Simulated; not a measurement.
# Simulated STM of Ir(111)-c(4x2)-Au, fcc site, part 3 of 3

Wanted: filled- and empty-state images of Ir(111)-c(4x2)-Au, fcc site.

Plane-wave DFT, r2SCAN, built-in PAW (the session's first sound run).

So far, work function, upper face (eV): step 2 (relaxing the slab) 4.30; step 3 (band densities for the images) 4.29.

**4. A changed input**

Level of this step: plane-wave DFT, r2SCAN, built-in PAW; Tersoff-Hamann images.

A run with a changed input: it repeats the earlier run that gave the images with kpoints.mp_grid.grid from [12, 14, 1] to [3, 3, 1]; its output block differs too.

The input, input.yaml:

```yaml
crystal:
  lattice:
    - [5.4305800795, 0.0, 0.0]
    - [0.0, 4.7030203061, 0.0]
    - [0.0, 0.0, 26.0010146748]
  atoms:
    - { symbol: Ir, position: [0.0, 0.0, 0.3269103189] }
    - { symbol: Ir, position: [0.25, 0.5, 0.3269103189] }
    - { symbol: Ir, position: [0.5, 0.0, 0.3269103189] }
    - { symbol: Ir, position: [0.75, 0.5, 0.3269103189] }
    - { symbol: Ir, position: [0.0, 0.66666667, 0.4121771849] }
    - { symbol: Ir, position: [0.25, 0.16666667, 0.4121771849] }
    - { symbol: Ir, position: [0.5, 0.66666667, 0.4121771849] }
    - { symbol: Ir, position: [0.75, 0.16666667, 0.4121771849] }
    - { symbol: Ir, position: [3.84237e-05, 0.3333852746, 0.4960725624] }
    - { symbol: Ir, position: [0.25, 0.8296622128, 0.4968115045] }
    - { symbol: Ir, position: [0.4999615763, 0.3333852746, 0.4960725624] }
    - { symbol: Ir, position: [0.75, 0.8361370818, 0.497701262] }
    - { symbol: Ir, position: [-0.0040078573, -0.0019917042, 0.5805927028] }
    - { symbol: Ir, position: [0.25, 0.503620153, 0.5804220737] }
    - { symbol: Ir, position: [0.5040078573, -0.0019917042, 0.5805927028] }
    - { symbol: Ir, position: [0.75, 0.4998968694, 0.5799703733] }
    - { symbol: Au, position: [0.25, 0.1662440638, 0.6639799134] }
kpoints:
  mp_grid: { grid: [3, 3, 1] }
hamiltonian:
  xc: r2scan
scf:
  occupations: { method: fermi_dirac, width: 0.05 }
  convergence: { dr2_threshold: 1.0e-09 }
  n_extra_bands: 33
efield:
  axis: 3
  dipole_correction: true
  ramp_position: 0.97
  ramp_width: 0.06
output:
  band_densities: [{ e_range: [-0.5, 0] }, { e_range: [0, 0.5] }]
  write_potential: true
  write_density: true
  volumetric_format: npy
```

Run with:

```
$ dft run input.yaml --threads 4 --pin off --max-ram 12288MiB --backend cpu --events-out ev --progress --plain --runs-dir out
```

Numbers of over 12 decimals in the logs are rounded to 6 here.

Output:

```text
[...]
Crystal: 17 atoms, lattice volume = 664.069 Å³
Basis set: ecut = 500 eV, 16873 PW (Γ), exchange–correlation on 160×144×768 points (64 copies of the dense FFT grid, shifted against one another)
Bands: 179, of which v1, the nominal top of the filled ones, is band 146 counted from 1 (145 counted from 0)
Symmetry: 2 space group operations
[...]
k-points: 4 of 9 (time reversal used)
[...]
SCF iter   1: F=—  HF=-204334.292733 eV  |F-HF|=—  |Δ(HF+E_count)|=         —  Δρ=8.58e-3  dr2=2.47e0  dr2_τ=5.38e-1  ethr=1.77e-3  p=0.207 e·Å  D=5.63e-2 V/Å  ΔV_dip=-1.46 eV  dr2_dipole=7.07e-1  V_vac-E_F(+/−)=4.08/5.55 eV  ⟨swp⟩=7.5  Hψ=2912  notcnv=0  defer=34
[...]
SCF iter  16: F=-204334.665702 eV  HF=-204334.665702 eV  |F-HF|=6.69e-10  |Δ(HF+E_count)|=  1.16e-10  Δρ=1.14e-7  dr2=8.09e-10  dr2_τ=1.48e-11  ethr=1.00e-12  p=0.188 e·Å  D=5.13e-2 V/Å  ΔV_dip=-1.33 eV  dr2_dipole=1.09e-12  V_vac-E_F(+/−)=4.33/5.66 eV  ⟨swp⟩=4.2  Hψ=1783  notcnv=0
SCF 1 converged in 16 iterations: F = -204334.665702 eV  dr2 = 8.09e-10
[...]
SCF converged after 16 iterations
[...]
Free energy (F): -204334.665702 eV
[...]
Internal energy: -204334.512903 eV  (E = F + TS)
E sigma→0 (E₀):  -204334.589302 eV
Entropy (-TS):   -0.152799 eV (-8.988 meV/atom)
Fermi energy:    6.034177 eV
Dipole field:    D = 0.051337 V/Å  (p = 0.188400 e·Å, saw-weighted, corrected)
Work function:   Φ+ = 4.3277 eV   Φ− = 5.6625 eV
[...]
--- Band table (eV) ---
  k-point 0: bands = [... 142 lower, 6.0747, 6.0818, 6.1997, 6.3085, 6.3189, 6.6954, 6.8438, 6.8663, ... 29 higher]
  k-point 1: bands = [... 142 lower, 6.0197, 6.0961, 6.1889, 6.2970, 6.3490, 6.3872, 6.4716, 6.5429, ... 29 higher]
  k-point 2: bands = [... 142 lower, 5.5802, 5.7449, 5.7998, 5.9215, 6.1078, 6.1414, 6.2336, 6.3113, ... 29 higher]
  k-point 3: bands = [... 142 lower, 5.4795, 5.5537, 5.7424, 5.7623, 5.9990, 6.0323, 6.1929, 6.3107, ... 29 higher]
--- Band densities, each state counted as filled ---
  window                                       electrons  max residual (eV)  cut levels
  e_range: [-0.5, 0]                            8.000000             1.5e-6           0
  e_range: [0, 0.5]                            10.000000             2.6e-6           0
```

The job ended after 78 s (4 threads of Arm Neoverse V2, shared host; peak memory 3.4 GiB).

```csv
quantity,this run,earlier run,difference
"work function, upper face (eV)",4.328,4.287,0.040
"work function, lower face (eV)",5.662,5.577,0.085
dipole along the normal (e·Å),0.1884,0.1820,0.0064
decay constant at -0.5 V (Å⁻¹),1.196,1.223,-0.027
decay constant at +0.5 V (Å⁻¹),1.140,1.134,0.0063
```

What moves beyond 0.01 in its unit (for the dipole 0.5 % and 5e-5 e·Å): work function, lower face (+0.0854 eV), dipole along the normal (+0.00638 e·Å), work function, upper face (+0.0402 eV) and decay constant at -0.5 V (-0.0266 Å⁻¹).

The change shows in the results, which are not taken further.

**5. The same run with other settings**

Another changed input: it repeats the earlier run that gave the images with scf.mixing.preconditioner to ldos and kpoints.mp_grid.grid from [12, 14, 1] to [8, 9, 1]; its output block differs too.

Edit input.yaml of step 4 so:

```diff
@@ -24,3 +24,3 @@
 kpoints:
-  mp_grid: { grid: [3, 3, 1] }
+  mp_grid: { grid: [8, 9, 1] }
 hamiltonian:
@@ -31,2 +31,3 @@
   n_extra_bands: 33
+  mixing: { preconditioner: ldos }
 efield:
```

Output:

```text
[...]
Crystal: 17 atoms, lattice volume = 664.069 Å³
Basis set: ecut = 500 eV, 16873 PW (Γ), exchange–correlation on 160×144×768 points (64 copies of the dense FFT grid, shifted against one another)
Bands: 179, of which v1, the nominal top of the filled ones, is band 146 counted from 1 (145 counted from 0)
Symmetry: 2 space group operations
[...]
k-points: 25 of 72 (time reversal used)
[...]
SCF iter   1: F=—  HF=-204334.533661 eV  |F-HF|=—  |Δ(HF+E_count)|=         —  Δρ=9.88e-3  dr2=3.43e0  dr2_τ=5.61e-1  ethr=1.77e-3  p=0.207 e·Å  D=5.63e-2 V/Å  ΔV_dip=-1.46 eV  dr2_dipole=3.38e-1  V_vac-E_F(+/−)=4.06/5.52 eV  ⟨swp⟩=7.7  Hψ=18039  notcnv=0  defer=264
[...]
SCF iter  16: F=-204334.846591 eV  HF=-204334.846591 eV  |F-HF|=1.05e-9  |Δ(HF+E_count)|=  5.82e-11  Δρ=1.35e-7  dr2=8.21e-10  dr2_τ=2.10e-11  ethr=1.00e-12  p=0.183 e·Å  D=4.97e-2 V/Å  ΔV_dip=-1.29 eV  dr2_dipole=3.04e-11  V_vac-E_F(+/−)=4.29/5.59 eV  ⟨swp⟩=6.2  Hψ=6607  notcnv=0
SCF 1 converged in 16 iterations: F = -204334.846591 eV  dr2 = 8.21e-10
[...]
SCF converged after 16 iterations
[...]
Free energy (F): -204334.846591 eV
[...]
Internal energy: -204334.696712 eV  (E = F + TS)
E sigma→0 (E₀):  -204334.771651 eV
Entropy (-TS):   -0.149879 eV (-8.816 meV/atom)
Fermi energy:    6.073825 eV
Dipole field:    D = 0.049740 V/Å  (p = 0.182541 e·Å, saw-weighted, corrected)
Work function:   Φ+ = 4.2919 eV   Φ− = 5.5852 eV
[...]
--- Band table (eV; the first three rows and the last of 25) ---
  k-point 0: bands = [... 142 lower, 6.1293, 6.1337, 6.2328, 6.3289, 6.3393, 6.6900, 6.8699, 6.8743, ... 29 higher]
  k-point 1: bands = [... 142 lower, 5.8846, 6.1308, 6.2883, 6.3555, 6.4523, 6.6240, 6.8264, 6.8452, ... 29 higher]
  k-point 2: bands = [... 142 lower, 5.8481, 6.0809, 6.1364, 6.3338, 6.3562, 6.3908, 6.4463, 6.5826, ... 29 higher]
  k-point 24: bands = [... 142 lower, 5.7857, 5.9135, 6.0336, 6.0342, 6.1030, 6.2675, 6.3459, 6.4799, ... 29 higher]
--- Band densities, each state counted as filled ---
  window                                       electrons  max residual (eV)  cut levels
  e_range: [-0.5, 0]                            7.333333             2.5e-6           0
  e_range: [0, 0.5]                             9.805556             4.9e-5           0
```

Run time: 6.8 min. Hardware: 4 threads; peak memory 6.2 GiB; 27 min of CPU time.

```csv
quantity,this run,earlier run,difference
"work function, upper face (eV)",4.292,4.287,0.0044
"work function, lower face (eV)",5.585,5.577,0.0081
dipole along the normal (e·Å),0.1825,0.1820,5.2e-4
decay constant at -0.5 V (Å⁻¹),1.229,1.223,0.0061
decay constant at +0.5 V (Å⁻¹),1.127,1.134,-0.0070
```

Nothing in the table moves by 0.01 in its unit (for the dipole 0.5 % and 5e-5 e·Å).

The change did no harm here.

**6. Summary of results**

```json
{"work function": "4.29 eV", "filled states, sample bias -0.1 V, setpoint the mean density at 4 Å": "corrugation 1.3 Å, highest over Au", "filled states, sample bias -0.5 V, setpoint the mean density at 4 Å": "corrugation 1.0 Å, highest over Au", "filled states, sample bias -1 V, setpoint the mean density at 4 Å": "corrugation 1.0 Å, highest over Au", "empty states, sample bias +0.1 V, setpoint the mean density at 4 Å": "corrugation 1.1 Å, highest over Au", "empty states, sample bias +0.5 V, setpoint the mean density at 4 Å": "corrugation 1.0 Å, highest over Au", "empty states, sample bias +1 V, setpoint the mean density at 4 Å": "corrugation 1.1 Å, highest over Au"}
```

What this shows: The bright spots lie over Au in the filled states and over Au in the empty states, with corrugations from 1.0 to 1.3 Å. Between 3 and 5 Å the density falls as exp(−2κz) with κ from 1.07 to 1.23 Å⁻¹, so the current drops by a factor of 8.5 to 12 per ångström. Windows of 0.1 eV or less hold few states of the mesh, so their images are sensitive to sampling. The Tersoff-Hamann model takes an s-wave tip and leaves out forces between tip and sample. Images nearer than 3 Å are at the edge of what it can describe. The in-plane cell was held at the value typed in, not relaxed. Spin-orbit coupling is left out, which matters for the bands of elements this heavy.

[Logs are printed without paths, hosts, clocks, repeated set-up lines and the standing remarks that a program may print on its own settings, such as how far it seeks lower states.]

[Hosts, paths, dates, database ids (printed as entryN), source tags and the programs' standing remarks are cut or masked in the printed files.]
